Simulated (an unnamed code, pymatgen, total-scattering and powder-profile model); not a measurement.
## Nanoparticles of SbP: total scattering

```cif
data_sample
_cell_length_a 3.92478
_cell_length_b 3.92478
_cell_length_c 10.08230
_cell_angle_alpha 90.0000
_cell_angle_beta 90.0000
_cell_angle_gamma 120.0000
_space_group_name_H-M_alt 'R3m'
_space_group_IT_number 160
loop_
_space_group_symop_operation_xyz
  'x,y,z'
  '-y,x-y,z'
  '-x+y,-x,z'
  '-y,-x,z'
  '-x+y,y,z'
  'x,x-y,z'
  'x+666667/1000000,y+333333/1000000,z+333333/1000000'
  '-y+666667/1000000,x-y+333333/1000000,z+333333/1000000'
  '-x+y+666667/1000000,-x+333333/1000000,z+333333/1000000'
  '-y+666667/1000000,-x+333333/1000000,z+333333/1000000'
  '-x+y+666667/1000000,y+333333/1000000,z+333333/1000000'
  'x+666667/1000000,x-y+333333/1000000,z+333333/1000000'
  'x+333333/1000000,y+666667/1000000,z+666667/1000000'
  '-y+333333/1000000,x-y+666667/1000000,z+666667/1000000'
  '-x+y+333333/1000000,-x+666667/1000000,z+666667/1000000'
  '-y+333333/1000000,-x+666667/1000000,z+666667/1000000'
  '-x+y+333333/1000000,y+666667/1000000,z+666667/1000000'
  'x+333333/1000000,x-y+666667/1000000,z+666667/1000000'
loop_
_atom_site_label
_atom_site_type_symbol
_atom_site_fract_x
_atom_site_fract_y
_atom_site_fract_z
_atom_site_occupancy
  Sb1 Sb 0.666667 0.333333 0.09575 1
  P1 P 0.000000 0.000000 0.23032 1
```

The structure is made up (other elements in a known structure type) and was relaxed with DFT (PBEsol) in that symmetry; it need not be stable.

The strongest bulk X-ray lines for comparison, Q = 2π/d in Å⁻¹: 1.870 (003), 1.951 (101), 2.230 (012), 3.103 (104), 3.202 (110), 3.623 (015), 3.708 (113), 3.739 (006), 3.749 (021), 3.902 (202), 4.459 (024).

Particles are cut from the crystal about its first atom and not relaxed, so they need not be stoichiometric, and a nominal size takes in whole layers of atoms alone. The x-ray intensity is calculated by the Debye equation, I(Q) = Σ fi fj sin(Qr)/(Qr), with B = 0.97 Å², in vacuum. Maxima above Q = 0.8 Å⁻¹ and a tenth of the highest that stand out by 2 % of it or more (shoulders and weak bumps aren't listed), 20 at most, are given as Q in Å⁻¹ (height with the highest as 100, FWHM above the lower neighbouring dip in Å⁻¹, a dash where overlap or the end of the range hides it). Those well below the first Bragg line are fringes of the particle's shape; in small particles that line itself broadens and may shift down.

A sphere (diameter 16 Å), Sb49P38, 87 atoms:

1.18 (15, -), 2.08 (100, 0.60), 3.13 (59, -), 3.73 (54, -), 4.93 (41, -), 5.55 (27, -).

A sphere (diameter 24 Å), Sb165P161, 326 atoms:

1.03 (13, 0.15), 2.20 (100, -), 3.15 (68, 0.30), 3.72 (52, 0.38), 4.94 (41, 0.32), 5.50 (26, -).

A rod (diameter 9.6 Å, length along c 38.4 Å), Sb69P76, 145 atoms:

0.98 (23, 0.30), 1.92 (100, -), 2.13 (94, -), 3.08 (60, -), 3.73 (56, -), 4.82 (40, -).

Another particle, a sphere, gives: 1.15 (36, -), 2.05 (100, 0.69), 3.26 (61, -), 4.87 (42, -).

**Question.** How large is it?

Scherrer's relation in Q reads D ≈ 2π × 0.9/ΔQ. The narrowest strong maximum with a readable width, at 2.05 Å⁻¹ with ΔQ = 0.69 Å⁻¹, gives 8 Å. That is rough: merged lines widen a maximum, a width read above overlapping tails runs narrow, and for a sphere the mean column length is 3/4 of the diameter; in other shapes each line measures the size along its own normal. The particle was a sphere (diameter 10 Å), Sb13P13, 26 atoms.

Small-angle scattering of one of these particles (intensity per atom):

```csv
Q (Å⁻¹),I
0.020,1.08e+05
0.024,1.07e+05
0.029,1.07e+05
0.036,1.07e+05
0.043,1.06e+05
0.053,1.05e+05
0.064,1.03e+05
0.078,1e+05
0.094,9.67e+04
0.115,9.15e+04
0.139,8.44e+04
0.169,7.48e+04
0.205,6.23e+04
0.249,4.71e+04
0.303,3.05e+04
0.367,1.5e+04
0.446,4.18e+03
0.542,204
0.658,672
0.798,716
0.969,103
1.177,301
1.429,310
```

Q: What do the Guinier range and the first minimum give?

ln I against Q² below Q Rg ≈ 1.1 gives Rg = 6.2 Å (from the coordinates, 6.1 Å). A uniform sphere has Rg = √(3/5) R, so R ≈ 8.0 Å, and its first minimum at QR = 4.49; the minimum of the full curve, at 0.568 Å⁻¹, gives R ≈ 7.9 Å. It is the sphere (diameter 16 Å).

Measured cost of this study's runs, whether or not they are used above (SbP), all on 4 threads of Arm Neoverse V1, shared host:

| program | run | level | atoms | k-mesh | cutoff | wall time |
| --- | --- | --- | --- | --- | --- | --- |
| pymatgen | X-ray powder pattern | – | – | – | – | 1.4 s |
| unnamed code | cell relaxation | PBEsol | 2 | 8×8×8 | 420 eV | 7.2 s |

[Logs are printed without paths, hosts, clocks, repeated set-up lines and the standing remarks that a program may print on its own settings, such as how far it seeks lower states.]

[A formula made up here can match a known compound.]
